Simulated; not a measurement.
## Offsets and T(E) for GaAs/GaP

Wanted: offsets, T(E) and decay with thickness for GaAs/GaP. The lead is GaAs zinc blende(001) and the layer set into it GaP zinc blende(001), on a common net of side 4.066 Å (+0.0 % and +4.4 % against typed lattice constants near PBE's). Layer spacings come from each crystal relaxed along the normal on that net, and the joins take bond lengths estimated from both crystals. The first steps treat the bulk crystals alone. r2SCAN has lattice constants of its own, so the true strain differs.

Program: an electronic-structure code. Level of theory: r2SCAN DFT, plane waves, PAW files, in the first sound run; inputs show where later runs differ. Results are calculated unless marked as measured.

### Step 1. Starting point

Symmetry: I-4m2, No. 119, tetragonal system. The conventional cell has a = 4.066 Å, b = 4.066 Å, c = 5.342 Å, α = 90.00°, β = 90.00°, γ = 90.00°. Ga has 4 P at 2.43 Å nearest. P has 4 Ga at 2.43 Å nearest. Farther neighbours are not listed.

### Step 2. Relaxing along the normal, strain 0.0436, crystal GaP zinc blende(001)

The crystal is held to the common net and relaxed along the normal.

Input file input.yaml:

```yaml
crystal:
  lattice:
    - [4.066, 0.0, 0.0]
    - [0.0, 4.066, 0.0]
    - [0.0, 0.0, 5.3418653588]
  atoms:
    - { symbol: Ga, position: [0.0, 0.0, 0.0] }
    - { symbol: P, position: [0.5, 0.0, 0.25] }
    - { symbol: Ga, position: [0.5, 0.5, 0.5] }
    - { symbol: P, position: [0.0, 0.5, 0.75] }
kpoints:
  mp_grid: { grid: [6, 6, 4] }
scf:
  occupations: { method: fixed }
  max_iter: 120
hamiltonian:
  xc: r2scan
output: {}
relax:
  f_tol: 0.01
  max_steps: 40
  cell: { fix: [a, b, angles] }
```

Launch:

```sh
dft run input.yaml --threads 4 --pin off --max-ram 10240MiB --backend cpu --events-out ev --progress --plain --runs-dir out
```

Numbers of over 12 decimals in the logs are rounded to 6 here.

The program printed:

```text
Engine: dft, aarch64-unknown-linux-gnu
Pseudopotentials: kind: paw
Pseudopotential: Ga, paw, valence charge 13, recommended cutoff 500 eV (meta_gga), Ga.paw
Pseudopotential: P, paw, valence charge 5, recommended cutoff 500 eV (meta_gga), P.paw
Functional definition: r2SCAN
  parameter k0 = 0.174
  parameter k1 = 0.065
  parameter a1 = 4.9479
  exchange = r2scan_x(k0 = k0, k1 = k1, a1 = a1)
  correlation = r2scan_c
Crystal: 4 atoms, lattice volume = 88.314 Å³
Basis set: ecut = 500 eV, 2275 PW (Γ), exchange–correlation on 120×120×160 points (64 copies of the dense FFT grid, shifted against one another)
Bands: 22, of which v1, the nominal top of the filled ones, is band 18 counted from 1 (17 counted from 0)
Symmetry: 16 space group operations
Space group: I-4m2 (ITA 119), of the structure as read, at distance tolerance 4.5e-5 Å
k-points: 30 of 144 (time reversal used)
Non-local potential: Ga, projectors of the file, l = 0: 2, l = 1: 2, l = 2: 3, l = 3: 1
Non-local potential: P, projectors of the file, l = 0: 2, l = 1: 2, l = 2: 2
PAW form: soft (Blöchl's): semilocal exchange-correlation on the pseudo side does not see the compensation charge
PAW frozen core: Ga, regenerated for the run's functional (the file was generated under x = pbe(κ = 0.804, μ = 0.219515), c = pbe(β = 0.066725))
PAW frozen core: P, regenerated for the run's functional (the file was generated under x = pbe(κ = 0.804, μ = 0.219515), c = pbe(β = 0.066725))
PAW one-centre angular grid: Ga, 590 points (default); XC on 160 Gauss nodes
PAW one-centre angular grid: P, 302 points (default); XC on 160 Gauss nodes
Initial density: superposition of atomic densities (neutral atoms: chi_scale 0, normalization atom), corrected by the library's trained network
Initial wavefunctions: pseudopotential atomic-orbital guess
Functional: x = r2scan, c = r2scan; τ floored in thin density (d = 2e-4 eV/Å³)
SCF iter   1: F=—  HF=-9100.726372 eV  |F-HF|=—  |Δ(HF+E_count)|=         —  Δρ=8.52e-3  dr2=3.61e-2  dr2_τ=1.03e-2  ethr=1.77e-3  ⟨swp⟩=4.9  Hψ=2742  notcnv=0  defer=51
preconditioner: auto → Resta (q_TF=auto, 2.349 Å⁻¹)  ε∞=3.7  [insulator: Δε(μ)=1.254 eV  Ē_g=14.407 eV  n_scr=18 (ndim 8)  ℏωp=23.7 eV  f_vac=0.021  ε∞_Penn≈3.7]
SCF iter   2: F=—  HF=-9100.736413 eV  |F-HF|=—  |Δ(HF+E_count)|=   1.00e-2  Δρ=2.15e-3  dr2=2.85e-3  dr2_τ=1.62e-4  ethr=1.00e-4  ⟨swp⟩=2.5  Hψ=1531  notcnv=0  defer=56
SCF iter   3: F=—  HF=-9100.735447 eV  |F-HF|=—  |Δ(HF+E_count)|=   9.65e-4  Δρ=1.94e-3  dr2=1.58e-3  dr2_τ=1.83e-5  ethr=7.91e-6  ⟨swp⟩=2.3  Hψ=1270  notcnv=0  defer=60
SCF iter   4: F=—  HF=-9100.735593 eV  |F-HF|=—  |Δ(HF+E_count)|=   1.46e-4  Δρ=2.98e-4  dr2=6.56e-5  dr2_τ=1.38e-6  ethr=4.40e-6  ⟨swp⟩=2.0  Hψ=720  notcnv=0  defer=60
SCF iter   5: F=—  HF=-9100.735610 eV  |F-HF|=—  |Δ(HF+E_count)|=   1.70e-5  Δρ=6.26e-5  dr2=4.39e-6  dr2_τ=2.10e-7  ethr=1.82e-7  ⟨swp⟩=2.0  Hψ=856  notcnv=0  defer=53
SCF iter   6: F=—  HF=-9100.735613 eV  |F-HF|=—  |Δ(HF+E_count)|=   2.91e-6  Δρ=8.34e-6  dr2=1.09e-7  dr2_τ=6.38e-9  ethr=1.22e-8  ⟨swp⟩=2.9  Hψ=1203  notcnv=0  defer=54
SCF iter   7: F=-9100.735613 eV  HF=-9100.735613 eV  |F-HF|=1.35e-9  |Δ(HF+E_count)|=   2.28e-8  Δρ=2.26e-6  dr2=4.45e-9  dr2_τ=5.05e-11  ethr=2.78e-10  ⟨swp⟩=4.6  Hψ=2440  notcnv=0
SCF 1 converged in 7 iterations: F = -9100.735613 eV  dr2 = 4.45e-9
  greatest PAW one-centre occupation: 0.994 electrons in one spin orbital (limit 2), on the Ga atom at site 2 (counted from 0), in its partial waves of l = 2
relax step   1: F+E_penalty+E_count = -9100.73561273 eV  Δ(F+E_penalty+E_count) = +0.000e0 eV  max|allowed force component| = 1.821e-16 eV/Å  Δτ_max = 0.0000 Å  P = -6.332 GPa  Ω = 88.314 Å³  fix = [a, b, alpha, beta, gamma]  reactions: a -8.014, b -8.014 GPa  (7 SCF iters, dr2 threshold 1.00e-7 eV, accepted)
Crystal: 4 atoms, lattice volume = 85.967 Å³
Basis set: ecut = 500 eV, 2171 PW (Γ), exchange–correlation on 120×120×160 points (64 copies of the dense FFT grid, shifted against one another)
Initial density: handed on by an earlier stage of this run
Initial wavefunctions: those handed on with the density
iter 1 solved again at ethr=4.67e-6 eV; its pass at ethr=3.10e-3 eV (dr2=1.68e-3 eV) is discarded
SCF iter   1: F=—  HF=-9100.743647 eV  |F-HF|=—  |Δ(HF+E_count)|=         —  Δρ=1.40e-3  dr2=1.68e-3  dr2_τ=3.02e-3  ethr=4.67e-6  ⟨swp⟩=2.7  Hψ=3795  notcnv=0  defer=29
automatic band count: iteration 1 solves 21 bands in place of 22: the levels show a gap, and the empty bands left out lie too high to hold charge; the band table lists the bands solved (type scf.n_extra_bands for more)
preconditioner: auto → Resta (q_TF=auto, 2.360 Å⁻¹)  ε∞=3.9  [insulator: Δε(μ)=1.029 eV  Ē_g=14.032 eV  n_scr=18 (ndim 8)  ℏωp=24.0 eV  f_vac=0.008  ε∞_Penn≈3.9]
SCF iter   2: F=—  HF=-9100.760042 eV  |F-HF|=—  |Δ(HF+E_count)|=   1.64e-2  Δρ=1.12e-3  dr2=1.34e-3  dr2_τ=8.98e-6  ethr=4.66e-6  ⟨swp⟩=3.1  Hψ=1288  notcnv=0  defer=29
SCF iter   3: F=—  HF=-9100.760136 eV  |F-HF|=—  |Δ(HF+E_count)|=   9.42e-5  Δρ=4.75e-4  dr2=2.19e-4  dr2_τ=3.65e-6  ethr=3.72e-6  ⟨swp⟩=2.0  Hψ=886  notcnv=0  defer=29
SCF iter   4: F=—  HF=-9100.760228 eV  |F-HF|=—  |Δ(HF+E_count)|=   9.24e-5  Δρ=2.33e-4  dr2=3.56e-5  dr2_τ=4.03e-7  ethr=6.09e-7  ⟨swp⟩=2.0  Hψ=1230  notcnv=0  defer=29
SCF iter   5: F=—  HF=-9100.760224 eV  |F-HF|=—  |Δ(HF+E_count)|=   4.17e-6  Δρ=9.22e-5  dr2=1.23e-5  dr2_τ=8.09e-8  ethr=9.88e-8  ⟨swp⟩=2.1  Hψ=1113  notcnv=0  defer=28
SCF iter   6: F=—  HF=-9100.760221 eV  |F-HF|=—  |Δ(HF+E_count)|=   2.68e-6  Δρ=6.06e-5  dr2=3.80e-6  dr2_τ=3.04e-8  ethr=3.42e-8  ⟨swp⟩=2.4  Hψ=1144  notcnv=0  defer=29
SCF iter   7: F=-9100.760221 eV  HF=-9100.760221 eV  |F-HF|=6.07e-8  |Δ(HF+E_count)|=   1.47e-7  Δρ=1.56e-5  dr2=2.39e-7  dr2_τ=1.77e-9  ethr=1.11e-9  ⟨swp⟩=4.0  Hψ=2831  notcnv=0
SCF 2 converged in 7 iterations: F = -9100.760221 eV  dr2 = 2.39e-7
relax step   2: F+E_penalty+E_count = -9100.76022121 eV  Δ(F+E_penalty+E_count) = -2.461e-2 eV  max|allowed force component| = 7.199e-17 eV/Å  Δτ_max = 0.0000 Å  P = -4.737 GPa  Ω = 85.967 Å³  energy of the carried Pulay correction = +5.796e-4 eV  fix = [a, b, alpha, beta, gamma]  reactions: a -6.959, b -6.959 GPa  (7 SCF iters, dr2 threshold 4.00e-7 eV, accepted)
Crystal: 4 atoms, lattice volume = 85.711 Å³
iter 1 solved again at ethr=6.03e-8 eV; its pass at ethr=3.10e-3 eV (dr2=2.17e-5 eV) is discarded
SCF iter   1: F=—  HF=-9100.760302 eV  |F-HF|=—  |Δ(HF+E_count)|=         —  Δρ=1.54e-4  dr2=1.94e-5  dr2_τ=3.76e-5  ethr=6.03e-8  ⟨swp⟩=3.1  Hψ=3587  notcnv=0  defer=29
automatic band count: iteration 1 solves 21 bands in place of 22: the levels show a gap, and the empty bands left out lie too high to hold charge; the band table lists the bands solved (type scf.n_extra_bands for more)
preconditioner: auto → Resta (q_TF=auto, 2.361 Å⁻¹)  ε∞=3.9  [insulator: Δε(μ)=1.006 eV  Ē_g=14.038 eV  n_scr=18 (ndim 8)  ℏωp=24.1 eV  f_vac=0.011  ε∞_Penn≈3.9]
SCF iter   2: F=—  HF=-9100.760512 eV  |F-HF|=—  |Δ(HF+E_count)|=   2.10e-4  Δρ=1.21e-4  dr2=1.59e-5  dr2_τ=1.29e-7  ethr=5.38e-8  ⟨swp⟩=2.0  Hψ=1190  notcnv=0  defer=29
SCF iter   3: F=—  HF=-9100.760513 eV  |F-HF|=—  |Δ(HF+E_count)|=   9.95e-7  Δρ=5.46e-5  dr2=2.98e-6  dr2_τ=3.51e-8  ethr=4.42e-8  ⟨swp⟩=2.0  Hψ=795  notcnv=0  defer=29
SCF iter   4: F=—  HF=-9100.760514 eV  |F-HF|=—  |Δ(HF+E_count)|=   1.07e-6  Δρ=2.58e-5  dr2=4.11e-7  dr2_τ=5.41e-9  ethr=8.29e-9  ⟨swp⟩=2.0  Hψ=1157  notcnv=0  defer=29
SCF iter   5: F=-9100.760514 eV  HF=-9100.760514 eV  |F-HF|=6.62e-8  |Δ(HF+E_count)|=   4.87e-8  Δρ=9.26e-6  dr2=1.16e-7  dr2_τ=9.65e-10  ethr=5.95e-10  ⟨swp⟩=5.2  Hψ=2857  notcnv=0
SCF 3 converged in 5 iterations: F = -9100.760514 eV  dr2 = 1.16e-7
  greatest PAW one-centre occupation: 0.993 electrons in one spin orbital (limit 2), on the Ga atom at site 2 (counted from 0), in its partial waves of l = 2
relax step   3: F+E_penalty+E_count = -9100.76051388 eV  Δ(F+E_penalty+E_count) = -2.927e-4 eV  max|allowed force component| = 6.418e-17 eV/Å  Δτ_max = 0.0000 Å  P = -4.549 GPa  Ω = 85.711 Å³  energy of the carried Pulay correction = +6.440e-4 eV  fix = [a, b, alpha, beta, gamma]  reactions: a -6.828, b -6.828 GPa  (5 SCF iters, dr2 threshold 2.14e-7 eV, accepted)
Initial wavefunctions: pseudopotential atomic-orbital guess (no wavefunctions were taken with the density)
iter 1 solved again at ethr=4.84e-7 eV; its pass at ethr=3.10e-3 eV (dr2=1.74e-4 eV) is discarded
SCF iter   1: F=—  HF=-9100.759955 eV  |F-HF|=—  |Δ(HF+E_count)|=         —  Δρ=4.05e-5  dr2=4.43e-7  dr2_τ=4.35e-7  ethr=4.84e-7  ⟨swp⟩=3.5  Hψ=4706  notcnv=0  defer=60
preconditioner: auto → Resta (q_TF=auto, 2.361 Å⁻¹)  ε∞=3.8  [insulator: Δε(μ)=1.007 eV  Ē_g=14.366 eV  n_scr=18 (ndim 8)  ℏωp=24.1 eV  f_vac=0.011  ε∞_Penn≈3.8]
SCF iter   2: F=—  HF=-9100.759955 eV  |F-HF|=—  |Δ(HF+E_count)|=   1.46e-7  Δρ=3.05e-5  dr2=3.02e-7  dr2_τ=1.62e-8  ethr=1.23e-9  ⟨swp⟩=2.0  Hψ=1201  notcnv=0  defer=54
SCF iter   3: F=—  HF=-9100.759955 eV  |F-HF|=—  |Δ(HF+E_count)|=   1.40e-7  Δρ=6.40e-6  dr2=1.82e-8  dr2_τ=1.94e-9  ethr=8.38e-10  ⟨swp⟩=2.0  Hψ=1150  notcnv=0  defer=55
SCF iter   4: F=—  HF=-9100.759955 eV  |F-HF|=—  |Δ(HF+E_count)|=   1.30e-8  Δρ=1.40e-6  dr2=1.44e-9  dr2_τ=1.72e-11  ethr=5.04e-11  ⟨swp⟩=2.0  Hψ=1200  notcnv=0  defer=54
SCF iter   5: F=—  HF=-9100.759955 eV  |F-HF|=—  |Δ(HF+E_count)|=   1.13e-9  Δρ=7.92e-7  dr2=2.96e-10  dr2_τ=1.02e-11  ethr=4.01e-12  ⟨swp⟩=2.0  Hψ=1200  notcnv=0  defer=54
SCF iter   6: F=-9100.759955 eV  HF=-9100.759955 eV  |F-HF|=7.28e-12  |Δ(HF+E_count)|=  5.64e-11  Δρ=1.80e-7  dr2=1.80e-11  dr2_τ=4.98e-13  ethr=1.00e-12  ⟨swp⟩=4.0  Hψ=2825  notcnv=0
SCF 4 converged in 6 iterations: F = -9100.759955 eV  dr2 = 1.80e-11
relax step   4: F+E_penalty+E_count = -9100.75995536 eV  Δ(F+E_penalty+E_count) = +5.585e-4 eV  max|allowed force component| = 7.026e-17 eV/Å  Δτ_max = 0.0000 Å  P = -4.554 GPa  Ω = 85.711 Å³  fix = [a, b, alpha, beta, gamma]  reactions: a -6.830, b -6.830 GPa  stress off target by 1.40e-3 GPa on what of the cell is left free  SCF on the basis re-selected at this cell (its energy is not comparable with the rows above)  (6 SCF iters)
basis re-selected at this cell: Δ(F+E_penalty+E_count) = +5.585e-4 eV, ΔP = -0.005 GPa vs the last step (what re-selecting the basis moved, of the pressure what is left beyond the Pulay correction that the steps carried, after the strain that the cell walked since its last selection, with what the two solves' SCF thresholds leave and, on support functions, any second-order correction that the steps lacked; it is no m [...]
SCF converged after 6 iterations
Free energy (F): -9100.759955 eV
Harris-Foulkes:  -9100.759955 eV  (|F-HF|=7.28e-12)
Internal energy: -9100.759955 eV  (E = F + TS)
E sigma→0 (E₀):  -9100.759955 eV
Fermi energy:    6.531202 eV
--- Per-component energies (eV) ---
  E_band       = -155.793733
  E_kinetic    = 367.156659
  E_local      = -4475.132567  (includes V_loc(G=0)·N_el)
  E_nonlocal   = 921.014602
  E_hartree    = 2066.920476
  E_xc         = -239.898650
  E_vxc        = -246.758502  (∫ρ·V_xc dr)
  E_paw        = -5160.557185  (= ΣΔE_a)
  E_vpaw       = -867.838778  (= ΣTr[D̂ρ^β])
  E_aug_tail   = -0.000087  (compensation charges beyond the density's cutoff)
  E_vtau       = 11.924097  (kinetic-family band-sum trace: ∫τ·v_τ [+ j·A + Jᵃ·Aᵃ] dr)
  E_ewald      = -2578.775380
  E_core_change = -1.487824  (= ΣΔE_core)
  E_smearing   = -0.000000  (= −TS)
  E_closure    = 0.000000  (closes the sum)
  Σ components = -9100.759955   (vs F -9100.759955, Δ=0.00e0)
--- Forces (eV/Å), atoms counted from 1 ---
  atom   1  Ga     0.00000000    -0.00000000     0.00000000
  atom   2  P     -0.00000000     0.00000000    -0.00000000
  atom   3  Ga     0.00000000    -0.00000000     0.00000000
  atom   4  P     -0.00000000     0.00000000    -0.00000000
  max |Σ_I F_I| component: 1.80e-16 eV/Å
--- Stress (GPa, compression-positive) ---
       -6.830128      -0.000000       0.000000
       -0.000000      -6.830128       0.000000
        0.000000       0.000000      -0.001403
  P = ⅓ Tr σ = -4.5539 GPa (-45.539 kbar)
--- Relaxed structure (3 steps of the walk, 3 accepted, 1 SCFs on fresh bases) ---
  F+E_penalty+E_count = -9100.75995536 eV   max|allowed force component| = 7.026e-17 eV/Å   (the final SCF, on the basis selected at the relaxed cell)
  cell:  # Å, volume = 85.7107 Å³
    - [4.066, 0, 0]
    - [0, 4.066, 0]
    - [0, 0, 5.184422]
  atoms:
    - { symbol: Ga, position: [0, 0, 0] }
    - { symbol: P, position: [0.5, 0, 0.250000] }
    - { symbol: Ga, position: [0.5, 0.5, 0.500000] }
    - { symbol: P, position: [0, 0.5, 0.750000] }
```

Elapsed: 20 s, on 4 threads of Arm Neoverse V1, shared host; peak memory 0.42 GiB; 50 s of CPU time.

Relaxation path:

```
step  energy less that of the first step (eV)  largest force component (eV/Å)  pressure (GPa)  volume (Å³)
   1                                   0.0000                          0.0000           -6.33        88.31
   2                                  -0.0246                          0.0000           -4.74        85.97
   3                                  -0.0249                          0.0000           -4.55        85.71
  4*                                  -0.0243                          0.0000           -4.55        85.71
```

Relaxation steps marked * repeat the geometry before them on a plane-wave basis chosen anew for their cell, so energy and pressure can jump there.

Forces are held to the 16 operations that the run works with; a distortion that breaks them can't arise in this run.

| conventional cell, symmetrised | before | after | change |
| --- | --- | --- | --- |
| a (Å) | 4.066 | 4.066 | +0.0 % |
| b (Å) | 4.066 | 4.066 | +0.0 % |
| c (Å) | 5.342 | 5.184 | -2.9 % |
| volume (Å³/atom) | 22.08 | 21.43 | -2.9 % |

Final coordinates:

```xyz
4
Lattice="4.0660 0.0000 0.0000 0.0000 4.0660 0.0000 0.0000 0.0000 5.1844" Properties=species:S:1:pos:R:3 pbc="T T T"
Ga    0.0000    0.0000    0.0000
P     2.0330    0.0000    1.2961
Ga    2.0330    2.0330    2.5922
P     0.0000    2.0330    3.8883
```

Numbers from this step:

* free energy: -9100.7600 eV
* Fermi energy: 6.531 eV
* pressure: -4.554 GPa

### Step 3. Band edges, strain 0.0436, crystal GaP zinc blende(001)

The band edges of this cell are searched, off the mesh as well.

Input file input.yaml:

```yaml
crystal:
  lattice:
    - [4.066, 0.0, 0.0]
    - [0.0, 4.066, 0.0]
    - [0.0, 0.0, 5.1844219972]
  atoms:
    - { symbol: Ga, position: [0.0, 0.0, 0.0] }
    - { symbol: P, position: [0.5, 0.0, 0.25] }
    - { symbol: Ga, position: [0.5, 0.5, 0.5] }
    - { symbol: P, position: [0.0, 0.5, 0.75] }
kpoints:
  mp_grid: { grid: [6, 6, 6] }
  band_path: { path: [VBM, CBM], npoints: 24 }
scf:
  occupations: { method: fixed }
  max_iter: 120
hamiltonian:
  xc: r2scan
output:
  eigenvalues: true
checkpoint:
  write: GaP.run
  compress: false
  write_wavefunctions: false
```

The program printed:

```text
[...]
Crystal: 4 atoms, lattice volume = 85.711 Å³
Basis set: ecut = 500 eV, 2171 PW (Γ), exchange–correlation on 120×120×160 points (64 copies of the dense FFT grid, shifted against one another)
Bands: 22, of which v1, the nominal top of the filled ones, is band 18 counted from 1 (17 counted from 0)
Symmetry: 16 space group operations
[...]
k-points: 40 of 216 (time reversal used)
[...]
SCF iter   1: F=—  HF=-9100.748256 eV  |F-HF|=—  |Δ(HF+E_count)|=         —  Δρ=8.60e-3  dr2=3.48e-2  dr2_τ=1.14e-2  ethr=1.77e-3  ⟨swp⟩=4.9  Hψ=3658  notcnv=0  defer=76
[...]
SCF iter   6: F=-9100.760400 eV  HF=-9100.760400 eV  |F-HF|=1.85e-8  |Δ(HF+E_count)|=   2.50e-6  Δρ=7.89e-6  dr2=9.53e-8  dr2_τ=4.64e-9  ethr=2.78e-10  ⟨swp⟩=5.9  Hψ=4340  notcnv=0
SCF 1 converged in 6 iterations: F = -9100.760400 eV  dr2 = 9.53e-8
[...]
NSCF: frozen V_eff on 40 k-points
[...]
SCF converged after 6 iterations
Free energy (F): -9100.760400 eV
[...]
Internal energy: -9100.760400 eV  (E = F + TS)
E sigma→0 (E₀):  -9100.760400 eV
Fermi energy:    6.531243 eV
[...]
--- Band table (eV; the first three rows and the last of 40) ---
  k-point 0: bands = [... 14 lower, 3.1687, 6.0330, 6.0330, 6.5312, 7.6797, 7.8130, 7.9932, 10.2856]
  k-point 1: bands = [... 14 lower, 3.2983, 5.5796, 5.7069, 5.7069, 7.5087, 8.3815, 8.8179, 9.9814]
  k-point 2: bands = [... 14 lower, 3.6768, 4.1959, 5.0029, 5.0029, 7.6559, 8.8027, 9.3465, 10.2948]
  k-point 39: bands = [... 14 lower, 2.7856, 2.7856, 2.9312, 2.9312, 11.8843, 11.8843, 11.8897, 11.8897]
```

The job ended after 16 s (4 threads; peak memory 0.45 GiB; 56 s of CPU time).

The column dr2 measures how far the density is from self-consistency, as an energy; F and HF (Harris–Foulkes) agree once it is small.

Numbers from this step:

- free energy: -9100.7604 eV
- gap on the k-mesh: 0.9774 eV
- gap on path: 0.9760 eV, by band count; negative where bands overlap
- edge places on path: 0, 0.2209 1/A along the path

Electronic bands along the path, in eV, zero at the Fermi level (highest filled level under fixed occupations); v1 is the highest filled band, c1 the lowest empty one:

```csv
point,v4,v3,v2,v1,c1,c2,c3,c4
VBM,-3.36,-0.50,-0.50,0.00,1.15,1.28,1.46,3.75
halfway,-3.32,-0.60,-0.60,-0.38,1.03,1.52,1.81,3.64
CBM,-3.21,-1.08,-0.88,-0.88,0.98,1.93,2.37,3.42
```

The electronic bands as a text plot (rows in eV, shown from -6.6 to 3.4 only; labels by their first letter):

```
    3.2 |                                                       +
    2.8 |
    2.4 |                                              ++++++++++
    2.0 |                        ++++++++++++++++++++++++++++++++
    1.5 |++++++++++++++++++++++++++++++++++++++++++++++
    1.1 |++++++++++++++++++++++++++++++++++++++++++++++++++++++++
    0.7 |
    0.3 |
   -0.1 |************************
   -0.5 |*******************************************
   -0.9 |                                           *************
   -1.4 |
   -1.8 |
   -2.2 |
   -2.6 |
   -3.0 |                                                    ****
   -3.4 |****************************************************
   -3.9 |
   -4.3 |
   -4.7 |
   -5.1 |
   -5.5 |
   -5.9 |                                              **********
   -6.3 |**********************************************
         V                                                      C
```

The searched edges give 0.976 eV, as on the mesh.

[end of part 1 of 5]

[Logs are printed without paths, hosts, clocks, repeated set-up lines and the standing remarks that a program may print on its own settings, such as how far it seeks lower states.]

[Hosts, paths, dates, database ids (printed as entryN), source tags and the programs' standing remarks are cut or masked in the printed files.]
